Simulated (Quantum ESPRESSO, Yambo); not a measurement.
Planning a run of Yambo 5.3.0 on MoS2 (2H monolayer). The input:

```
optics
bss
bse
em1s
dipoles
rim_cut
rim_w
RandQpts= 3000000
RandGvec= 100 RL
CUTGeo= "slab z"
RandGvecW= 9 RL
Chimod= "HARTREE"
BSKmod= "SEX"
BSEmod= "resonant"
BSSmod= "d"
BSENGexx= 30 Ry
BSENGBlk= 4 Ry
% BSEQptR
 1 | 1 |
%
% BSEBands
 12 | 15 |
%
% BEnRange
 0 | 4 | eV
%
% BDmRange
 0.05 | 0.05 | eV
%
BEnSteps= 81
% BLongDir
 1 | 0 | 0 |
%
% BndsRnXs
 1 | 31 |
%
NGsBlkXs= 4 Ry
% LongDrXs
 1 | 1 | 0 |
%
% KfnQP_E
 0.822 | 1.0 | 1.0 |
%
WRbsWF
FFTGvecs= 32 Ry
```

```sh
OMP_NUM_THREADS=2 mpirun -n 4 yambo -F bse12.in -J bse12 -C bse12 > bse12.log
```

The stored states that it reads are on a 6×6×1 mesh. The cell holds 3 atoms: 1 Mo and 2 S. Cell: a = 3.313 Å, b = 3.313 Å, c = 16.000 Å, α = 90.0°, β = 90.0°, γ = 120.0°. It derives from  (MoS2_2h-mono). Vacuum lies along c.

Question: How long will it take on 4 MPI ranks of Arm Neoverse V2, shared host, and how much memory?

It took 22 s; on shared hardware allow 11 s to 43 s. Peak host memory was 2.2 GiB.

The matrix is small, so building the kernel's matrix elements and any screening outweighs its diagonalisation.

[Paths, hosts, dates, memory and timing lines, banners, echoed tables and standing remarks are left out of the program output.]

[Logs are printed without paths, hosts, clocks, repeated set-up lines and the standing remarks that a program may print on its own settings, such as how far it seeks lower states.]

[Runs of the session that timed out or met a known fault of the program may be left out.]

[Hosts, paths, dates, database ids (printed as entryN), source tags and the programs' standing remarks are cut or masked in the printed files.]

[This study's Quantum ESPRESSO runs used version 7.5.]
